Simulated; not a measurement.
**Simulated STM of Be(0001)-(√3×√3)R30°-Cl, hcp site**

Aim: Tersoff-Hamann images and vacuum spectra of Be(0001)-(√3×√3)R30°-Cl, hcp site.

Program: an electronic-structure code. Level of theory: plane-wave DFT, PBEsol, built-in PAW, in the first sound run; inputs show where later runs differ. Results are calculated unless marked as measured.

### Step 1. The starting structure

The cell holds 13 atoms: 12 Be and 1 Cl. Its edges and angles: a = 3.966 Å, b = 3.966 Å, c = 23.909 Å, α = 90.0°, β = 90.0°, γ = 60.0°. Vacuum lies along c.

### Step 2. Relaxing the slab

The structure is relaxed first, because levels and dipoles at a surface follow the positions of the outer atoms.

input.yaml

```yaml
crystal:
  lattice:
    - [3.9663963493, 0.0, 0.0]
    - [1.9831981747, 3.435, 0.0]
    - [0.0, 0.0, 23.9088110023]
  atoms:
    - { symbol: Be, position: [0.0, 0.33333333, 0.3555174701] }
    - { symbol: Be, position: [0.33333333, 0.66666667, 0.3555174701] }
    - { symbol: Be, position: [0.66666667, 0.0, 0.3555174701] }
    - { symbol: Be, position: [0.0, 0.0, 0.4305615616] }
    - { symbol: Be, position: [0.33333333, 0.33333333, 0.4305615616] }
    - { symbol: Be, position: [0.66666667, 0.66666667, 0.4305615616] }
    - { symbol: Be, position: [0.0, 0.33333333, 0.505605653] }
    - { symbol: Be, position: [0.33333333, 0.66666667, 0.505605653] }
    - { symbol: Be, position: [0.66666667, 0.0, 0.505605653] }
    - { symbol: Be, position: [0.0, 0.0, 0.5806497445] }
    - { symbol: Be, position: [0.33333333, 0.33333333, 0.5806497445] }
    - { symbol: Be, position: [0.66666667, 0.66666667, 0.5806497445] }
    - { symbol: Cl, position: [0.6666666667, 1.0, 0.6444825299] }
kpoints:
  mp_grid: { grid: [8, 8, 1] }
hamiltonian:
  xc: pbesol
scf:
  occupations: { method: fermi_dirac, width: 0.1 }
  convergence: { dr2_threshold: 1.0e-08 }
efield:
  axis: 3
  dipole_correction: true
  ramp_position: 0.97
  ramp_width: 0.06
relax:
  f_tol: 0.015
  max_steps: 90
  constraints: [{ sites: [0, 1, 2, 3, 4, 5] }]
output:
  write_potential: true
  write_density: true
  volumetric_format: npy
```

Run with:

```sh
$ dft run input.yaml --threads 2 --pin off --max-ram 3072MiB --backend cpu --events-out ev --progress --plain --runs-dir out
```

Numbers of over 12 decimals in the logs are rounded to 6 here.

The program printed:

```text
Engine: dft, aarch64-unknown-linux-gnu
Pseudopotentials: kind: paw
Pseudopotential: Be, paw, valence charge 2, recommended cutoff 420 eV (normal), Be.paw
Pseudopotential: Cl, paw, valence charge 7, recommended cutoff 420 eV (normal), Cl.paw
Functional definition: PBEsol
  exchange = pbesol_x
  correlation = pbesol_c
Crystal: 13 atoms, lattice volume = 325.747 Å³
Basis set: ecut = 420 eV, 6439 PW (Γ), exchange–correlation on 54×54×320 points (8 copies of the dense FFT grid, shifted against one another)
Bands: 29, of which v1, the nominal top of the filled ones, is band 16 counted from 1 (15 counted from 0)
Symmetry: 6 space group operations
Space group: P31m (ITA 157), of the structure as read, at distance tolerance 6.9e-5 Å
k-points: 10 of 64 (time reversal used)
Non-local potential: Be, projectors of the file, l = 0: 2, l = 1: 2, l = 2: 1
Non-local potential: Cl, projectors of the file, l = 0: 2, l = 1: 2, l = 2: 2
PAW form: soft (Blöchl's): semilocal exchange-correlation on the pseudo side does not see the compensation charge
PAW frozen core: Be, regenerated for the run's functional, and the local potential with it (the file was generated under x = pbe(κ = 0.804, μ = 0.219515), c = pbe(β = 0.066725))
PAW frozen core: Cl, regenerated for the run's functional, and the local potential with it (the file was generated under x = pbe(κ = 0.804, μ = 0.219515), c = pbe(β = 0.066725))
PAW one-centre angular grid: Be, 110 points (default); XC on 64 Gauss nodes
PAW one-centre angular grid: Cl, 110 points (default); XC on 64 Gauss nodes
Initial density: superposition of atomic densities (neutral atoms: chi_scale 0, normalization atom), corrected by the library's trained network
Initial wavefunctions: pseudopotential atomic-orbital guess
Functional: x = pbesol(κ = 0.804, μ = 0.123457), c = pbesol(β = 0.046)
SCF iter   1: F=—  HF=-2143.215490 eV  |F-HF|=—  |Δ(HF+E_count)|=         —  Δρ=2.35e-3  dr2=5.04e-2  ethr=1.77e-3  p=0.166 e·Å  D=9.25e-2 V/Å  ΔV_dip=-2.21 eV  dr2_dipole=3.95e-3  V_vac-E_F(+/−)=3.15/5.36 eV  ⟨swp⟩=13.1  Hψ=2892  notcnv=0  defer=22
efield: sawtooth ramp at fractional position 0.9700 (set: `efield.ramp_position`, or a place that a band, a saddle search or an elastic batch's reference lends), width 0.0600; the density the first Hamiltonian is built on has a dipole p = 0.166 e·Å; the dipole correction subtracts the counter field D = 9.25e-2 V/Å, which shifts the + side's vacuum level by -2.21 eV against the − side's; the planar-averaged density in the ramp window peaks in size at 3.7e-6 e/Å³
preconditioner: auto → LDOS  [metal: Δε(μ)=0.033 eV  Ē_g=8.593 eV  σ=0.100 eV  W_gap=0.08  n_scr=20 (ndim 8)  ℏωp=11.1 eV  f_vac=0.556  D(μ)=3.83/eV (n_scr^D=10)  β→1.0]
SCF iter   2: F=—  HF=-2143.213070 eV  |F-HF|=—  |Δ(HF+E_count)|=   2.42e-3  Δρ=1.05e-3  dr2=9.36e-3  ethr=1.63e-4  p=0.172 e·Å  D=9.53e-2 V/Å  ΔV_dip=-2.28 eV  dr2_dipole=9.95e-4  V_vac-E_F(+/−)=3.09/5.36 eV  ⟨swp⟩=2.7  Hψ=603  notcnv=0  defer=38
SCF iter   3: F=—  HF=-2143.211286 eV  |F-HF|=—  |Δ(HF+E_count)|=   1.78e-3  Δρ=3.44e-4  dr2=1.82e-3  ethr=3.02e-5  p=0.169 e·Å  D=9.40e-2 V/Å  ΔV_dip=-2.25 eV  dr2_dipole=3.07e-4  V_vac-E_F(+/−)=3.11/5.36 eV  ⟨swp⟩=2.3  Hψ=450  notcnv=0  defer=38
SCF iter   4: F=—  HF=-2143.210975 eV  |F-HF|=—  |Δ(HF+E_count)|=   3.11e-4  Δρ=1.07e-4  dr2=2.62e-4  ethr=5.87e-6  p=0.169 e·Å  D=9.39e-2 V/Å  ΔV_dip=-2.24 eV  dr2_dipole=7.54e-5  V_vac-E_F(+/−)=3.12/5.37 eV  ⟨swp⟩=2.5  Hψ=403  notcnv=0  defer=38
SCF iter   5: F=—  HF=-2143.210952 eV  |F-HF|=—  |Δ(HF+E_count)|=   2.28e-5  Δρ=2.83e-5  dr2=2.67e-5  ethr=8.44e-7  p=0.169 e·Å  D=9.36e-2 V/Å  ΔV_dip=-2.24 eV  dr2_dipole=8.79e-6  V_vac-E_F(+/−)=3.14/5.37 eV  ⟨swp⟩=1.7  Hψ=327  notcnv=0  defer=38
SCF iter   6: F=—  HF=-2143.210949 eV  |F-HF|=—  |Δ(HF+E_count)|=   3.32e-6  Δρ=1.01e-5  dr2=2.16e-6  ethr=8.62e-8  p=0.168 e·Å  D=9.36e-2 V/Å  ΔV_dip=-2.24 eV  dr2_dipole=2.56e-7  V_vac-E_F(+/−)=3.14/5.38 eV  ⟨swp⟩=2.1  Hψ=345  notcnv=0  defer=38
SCF iter   7: F=—  HF=-2143.210972 eV  |F-HF|=—  |Δ(HF+E_count)|=   2.33e-5  Δρ=3.73e-6  dr2=2.42e-7  ethr=6.95e-9  p=0.169 e·Å  D=9.36e-2 V/Å  ΔV_dip=-2.24 eV  dr2_dipole=5.57e-8  V_vac-E_F(+/−)=3.14/5.38 eV  ⟨swp⟩=2.3  Hψ=403  notcnv=0  defer=38
SCF iter   8: F=—  HF=-2143.210973 eV  |F-HF|=—  |Δ(HF+E_count)|=   6.41e-8  Δρ=1.37e-6  dr2=1.33e-8  ethr=7.80e-10  p=0.169 e·Å  D=9.36e-2 V/Å  ΔV_dip=-2.24 eV  dr2_dipole=1.41e-9  V_vac-E_F(+/−)=3.14/5.38 eV  ⟨swp⟩=2.5  Hψ=415  notcnv=0  defer=38
SCF iter   9: F=-2143.210973 eV  HF=-2143.210973 eV  |F-HF|=4.64e-9  |Δ(HF+E_count)|=   5.92e-9  Δρ=3.84e-7  dr2=9.96e-10  ethr=3.23e-11  p=0.169 e·Å  D=9.36e-2 V/Å  ΔV_dip=-2.24 eV  dr2_dipole=2.49e-10  V_vac-E_F(+/−)=3.14/5.38 eV  ⟨swp⟩=9.9  Hψ=1714  notcnv=0
SCF 1 converged in 9 iterations: F = -2143.210973 eV  dr2 = 9.96e-10
  greatest PAW one-centre occupation: 0.908 electrons in one spin orbital (limit 2), on the Cl atom at site 12 (counted from 0), in its partial waves of l = 0
relax step   1: F+E_penalty+E_count = -2143.21097256 eV  Δ(F+E_penalty+E_count) = +0.000e0 eV  max|allowed force component| = 2.015e0 eV/Å  Δτ_max = 0.0000 Å  (9 SCF iters, accepted)
Initial density: handed on by an earlier stage of this run
Initial wavefunctions: those handed on with the density
iter 1 solved again at ethr=7.00e-5 eV; its pass at ethr=3.10e-3 eV (dr2=2.17e-2 eV) is discarded
SCF iter   1: F=—  HF=-2143.323334 eV  |F-HF|=—  |Δ(HF+E_count)|=         —  Δρ=1.67e-3  dr2=2.32e-2  ethr=7.00e-5  p=0.169 e·Å  D=9.36e-2 V/Å  ΔV_dip=-2.24 eV  dr2_dipole=4.64e-3  V_vac-E_F(+/−)=3.16/5.40 eV  ⟨swp⟩=2.2  Hψ=1193  notcnv=0  defer=39
efield: sawtooth ramp at fractional position 0.9700 (set: `efield.ramp_position`, or a place that a band, a saddle search or an elastic batch's reference lends), width 0.0600; the density the first Hamiltonian is built on has a dipole p = 0.169 e·Å; the dipole correction subtracts the counter field D = 9.36e-2 V/Å, which shifts the + side's vacuum level by -2.24 eV against the − side's; the planar-averaged density in the ramp window peaks in size at 1.1e-7 e/Å³
preconditioner: auto → LDOS  [metal: Δε(μ)=0.016 eV  Ē_g=8.615 eV  σ=0.100 eV  W_gap=0.04  n_scr=20 (ndim 8)  ℏωp=11.1 eV  f_vac=0.548  D(μ)=3.80/eV (n_scr^D=10)  β→1.0]
SCF iter   2: F=—  HF=-2143.320064 eV  |F-HF|=—  |Δ(HF+E_count)|=   3.27e-3  Δρ=1.10e-3  dr2=7.23e-3  ethr=7.00e-5  p=0.157 e·Å  D=8.71e-2 V/Å  ΔV_dip=-2.08 eV  dr2_dipole=1.60e-4  V_vac-E_F(+/−)=3.30/5.38 eV  ⟨swp⟩=2.0  Hψ=459  notcnv=0  defer=39
[...]
SCF 3 converged in 9 iterations: F = -2143.402609 eV  dr2 = 2.88e-9
  greatest PAW one-centre occupation: 0.907 electrons in one spin orbital (limit 2), on the Cl atom at site 12 (counted from 0), in its partial waves of l = 0
relax step   3: F+E_penalty+E_count = -2143.40260918 eV  Δ(F+E_penalty+E_count) = -8.499e-2 eV  max|allowed force component| = 1.478e-1 eV/Å  Δτ_max = 0.0815 Å  (9 SCF iters, accepted)
[...]
relax step   4: F+E_penalty+E_count = -2143.40364926 eV  Δ(F+E_penalty+E_count) = -1.040e-3 eV  max|allowed force component| = 1.145e-1 eV/Å  Δτ_max = 0.0308 Å  (9 SCF iters, accepted)
SCF iter   1: F=—  HF=-2143.406716 eV  |F-HF|=—  |Δ(HF+E_count)|=         —  Δρ=6.48e-4  dr2=4.07e-3  ethr=1.32e-4  p=0.114 e·Å  D=6.32e-2 V/Å  ΔV_dip=-1.51 eV  dr2_dipole=1.17e-4  V_vac-E_F(+/−)=3.87/5.38 eV  ⟨swp⟩=2.0  Hψ=683  notcnv=0  defer=47
efield: sawtooth ramp at fractional position 0.9700 (set: `efield.ramp_position`, or a place that a band, a saddle search or an elastic batch's reference lends), width 0.0600; the density the first Hamiltonian is built on has a dipole p = 0.114 e·Å; the dipole correction subtracts the counter field D = 6.32e-2 V/Å, which shifts the + side's vacuum level by -1.51 eV against the − side's; the planar-averaged density in the ramp window peaks in size at 1.8e-7 e/Å³
preconditioner: auto → LDOS  [metal: Δε(μ)=0.042 eV  Ē_g=8.589 eV  σ=0.100 eV  W_gap=0.11  n_scr=20 (ndim 8)  ℏωp=11.1 eV  f_vac=0.543  D(μ)=3.77/eV (n_scr^D=10)  β→1.0]
SCF iter   2: F=—  HF=-2143.405718 eV  |F-HF|=—  |Δ(HF+E_count)|=   9.98e-4  Δρ=4.26e-4  dr2=1.38e-3  ethr=1.31e-5  p=0.116 e·Å  D=6.43e-2 V/Å  ΔV_dip=-1.54 eV  dr2_dipole=5.88e-6  V_vac-E_F(+/−)=3.84/5.38 eV  ⟨swp⟩=3.4  Hψ=671  notcnv=0  defer=47
SCF iter   3: F=—  HF=-2143.405364 eV  |F-HF|=—  |Δ(HF+E_count)|=   3.53e-4  Δρ=6.33e-5  dr2=3.38e-5  ethr=4.46e-6  p=0.115 e·Å  D=6.39e-2 V/Å  ΔV_dip=-1.53 eV  dr2_dipole=1.27e-7  V_vac-E_F(+/−)=3.85/5.38 eV  ⟨swp⟩=2.5  Hψ=388  notcnv=0  defer=47
SCF iter   4: F=—  HF=-2143.405163 eV  |F-HF|=—  |Δ(HF+E_count)|=   2.02e-4  Δρ=1.89e-5  dr2=4.64e-6  ethr=1.09e-7  p=0.115 e·Å  D=6.39e-2 V/Å  ΔV_dip=-1.53 eV  dr2_dipole=1.22e-9  V_vac-E_F(+/−)=3.85/5.38 eV  ⟨swp⟩=2.1  Hψ=412  notcnv=0  defer=47
SCF iter   5: F=—  HF=-2143.405187 eV  |F-HF|=—  |Δ(HF+E_count)|=   2.41e-5  Δρ=4.03e-6  dr2=1.33e-7  ethr=1.50e-8  p=0.115 e·Å  D=6.40e-2 V/Å  ΔV_dip=-1.53 eV  dr2_dipole=6.47e-13  V_vac-E_F(+/−)=3.85/5.38 eV  ⟨swp⟩=3.1  Hψ=413  notcnv=0  defer=47
SCF iter   6: F=—  HF=-2143.405187 eV  |F-HF|=—  |Δ(HF+E_count)|=   1.99e-7  Δρ=1.23e-6  dr2=1.97e-8  ethr=4.29e-10  p=0.115 e·Å  D=6.40e-2 V/Å  ΔV_dip=-1.53 eV  dr2_dipole=2.03e-9  V_vac-E_F(+/−)=3.85/5.38 eV  ⟨swp⟩=2.1  Hψ=411  notcnv=0  defer=47
SCF iter   7: F=-2143.405187 eV  HF=-2143.405187 eV  |F-HF|=2.22e-9  |Δ(HF+E_count)|=   2.79e-8  Δρ=2.92e-7  dr2=1.74e-9  ethr=3.23e-11  p=0.115 e·Å  D=6.40e-2 V/Å  ΔV_dip=-1.53 eV  dr2_dipole=5.23e-10  V_vac-E_F(+/−)=3.85/5.38 eV  ⟨swp⟩=9.4  Hψ=1659  notcnv=0
SCF 5 converged in 7 iterations: F = -2143.405187 eV  dr2 = 1.74e-9
relax step   5: F+E_penalty+E_count = -2143.40518695 eV  Δ(F+E_penalty+E_count) = -1.538e-3 eV  max|allowed force component| = 4.525e-3 eV/Å  Δτ_max = 0.0107 Å  (7 SCF iters, accepted)
NSCF: frozen V_eff on 10 k-points
the band table was solved once a step of the walk had ended and its energy, with any forces and stress, was formed, with the checks that follow a solve (2687 applications of the Hamiltonian). They found nothing against the state; the energy, forces and stress were not computed again (output.eigenvalues in the input reference)
WARN: The output density's exchange-correlation potential varies sharply where the density is thin. Do not read a vacuum level from v_tot or v_xc, or from such a field of the output density. On a cell that repeats whose density bears no net charge and no dipole along the vacuum's axis use v_es (v_loc + v_h of the components); under efield.dipole_correction with no amplitude use v_es + v_field, which holds any externa [...]
SCF converged after 7 iterations
Free energy (F): -2143.405187 eV
Harris-Foulkes:  -2143.405187 eV  (|F-HF|=2.22e-9)
Internal energy: -2143.290365 eV  (E = F + TS)
E sigma→0 (E₀):  -2143.347776 eV
Entropy (-TS):   -0.114822 eV (-8.832 meV/atom)
Fermi energy:    -0.230753 eV
Dipole field:    D = 0.063950 V/Å  (p = 0.115122 e·Å, saw-weighted, corrected)
Work function:   Φ+ = 3.8488 eV   Φ− = 5.3777 eV
Levels:          The Fermi level and band energies are counted from a zero that moves with the ramp; work functions are not
--- Per-component energies (eV) ---
  E_band       = -173.019578
  E_kinetic    = 400.773776
  E_local      = -10199.461739  (includes V_loc(G=0)·N_el)
  E_nonlocal   = 82.609767
  E_hartree    = 4960.500985
  E_xc         = -336.313020
  E_vxc        = -364.315155  (∫ρ·V_xc dr)
  E_paw        = -1328.108828  (= ΣΔE_a)
  E_vpaw       = -13.215945  (= ΣTr[D̂ρ^β])
  E_aug_tail   = 0.000087  (compensation charges beyond the density's cutoff)
  E_efield     = 0.003681  (sawtooth field / dipole correction)
  E_vefield    = -0.411015  (∫n·V_field dr)
  E_ewald      = 4276.512118
  E_core_change = 0.192808  (= ΣΔE_core)
  E_smearing   = -0.114822  (= −TS)
  E_closure    = -0.000000  (closes the sum)
  Σ components = -2143.405187   (vs F -2143.405187, Δ=0.00e0)
--- Forces (eV/Å), atoms counted from 1 ---
  atom   1  Be    -0.00000000     0.00000000    -0.01948808
  atom   2  Be    -0.00000000     0.00000000    -0.01948808
  atom   3  Be    -0.00000000     0.00000000    -0.20379459
  atom   4  Be     0.04171910    -0.00000000     0.08274299
  atom   5  Be    -0.02085955     0.03612980     0.08274299
  atom   6  Be    -0.02085955    -0.03612980     0.08274299
  atom   7  Be    -0.00000000     0.00000000    -0.00384396
  atom   8  Be    -0.00000000    -0.00000000    -0.00384396
  atom   9  Be    -0.00000000     0.00000000     0.00452539
  atom  10  Be     0.00222836    -0.00000000     0.00072396
  atom  11  Be    -0.00111418     0.00192982     0.00072396
  atom  12  Be    -0.00111418    -0.00192982     0.00072396
  atom  13  Cl    -0.00000000     0.00000000    -0.00442495
  max |Σ_I F_I| component: 4.26e-5 eV/Å
--- Band table (eV; the first three rows and the last of 10) ---
  k-point 0: bands = [... 12 lower, -1.1250, -0.7960, -0.7702, -0.4261, -0.1806, -0.1806, 0.5227, 0.5227, ... 9 higher]
  k-point 1: bands = [... 12 lower, -1.7740, -0.9667, -0.7085, -0.1481, 0.2159, 0.6035, 1.4018, 1.6170, ... 9 higher]
  k-point 2: bands = [... 12 lower, -2.1001, -1.6862, -1.4511, -0.0047, 0.7530, 2.2228, 2.2504, 2.5188, ... 9 higher]
  k-point 9: bands = [... 12 lower, -2.8041, -0.8218, -0.7353, -0.1339, 1.4265, 1.9175, 2.6086, 3.4758, ... 9 higher]
--- Relaxed structure (5 steps of the walk, 5 accepted, 0 SCFs on fresh bases) ---
  F+E_penalty+E_count = -2143.40518695 eV   max|allowed force component| = 4.525e-3 eV/Å
  atoms:
    - { symbol: Be, position: [-5.551115123125783e-17, 0.333333, 0.3555174701] }
    - { symbol: Be, position: [0.333333, 0.666667, 0.3555174701] }
    - { symbol: Be, position: [0.666667, 0, 0.3555174701] }
    - { symbol: Be, position: [-1.6666667277056908e-9, 0.0, 0.4305615616] }
    - { symbol: Be, position: [0.333333, 0.333333, 0.4305615616] }
    - { symbol: Be, position: [0.666667, 0.666667, 0.4305615616] }
    - { symbol: Be, position: [-5.551115123125783e-17, 0.333333, 0.505550] }
    - { symbol: Be, position: [0.333333, 0.666667, 0.505550] }
    - { symbol: Be, position: [0.666667, 1.687943861324849e-19, 0.504849] }
    - { symbol: Be, position: [-0.000241417, 5.275645849917905e-19, 0.578516] }
    - { symbol: Be, position: [0.333575, 0.333092, 0.578516] }
    - { symbol: Be, position: [0.666667, 0.666908, 0.578516] }
    - { symbol: Cl, position: [0.666667, 1.0, 0.650595] }
```

The job ended after 22 s (2 threads of Arm Neoverse V2, shared host; peak memory 0.49 GiB).

This run has no spin polarisation although its electron count is odd.

Step by step:

```csv
step,energy less that of the first step (eV),largest force component (eV/Å)
1,0.0000,2.0146
2,-0.1066,1.3016
3,-0.1916,0.1478
4,-0.1927,0.1145
5,-0.1942,0.0045
```

The run keeps the 6 symmetry operations that it works with, so distortions that break them were not tested.

The atoms that moved most (Å):

```csv
atom,dx,dy,dz,length
Cl13,0.000,0.000,0.146,0.146
Be11,0.000,-0.001,-0.051,0.051
Be10,-0.001,0.000,-0.051,0.051
Be12,0.000,0.001,-0.051,0.051
Be9,0.000,0.000,-0.018,0.018
```

This step gave:

```
energy at zero smearing        : -2143.3478 eV
work function, upper face      : 3.849 eV
work function, lower face      : 5.378 eV
dipole along the normal        : 0.1151 e·Å
step between the vacuum levels : -1.529 eV
```

The relaxation took 5 steps and lowered the energy by 0.19 eV; the largest force on the free atoms ends at 0.0045 eV/Å.

The work function of the upper face is 3.85 eV.

(Continued in part 2 of 3.)

[Logs are printed without paths, hosts, clocks, repeated set-up lines and the standing remarks that a program may print on its own settings, such as how far it seeks lower states.]

[Hosts, paths, dates, database ids (printed as entryN), source tags and the programs' standing remarks are cut or masked in the printed files.]
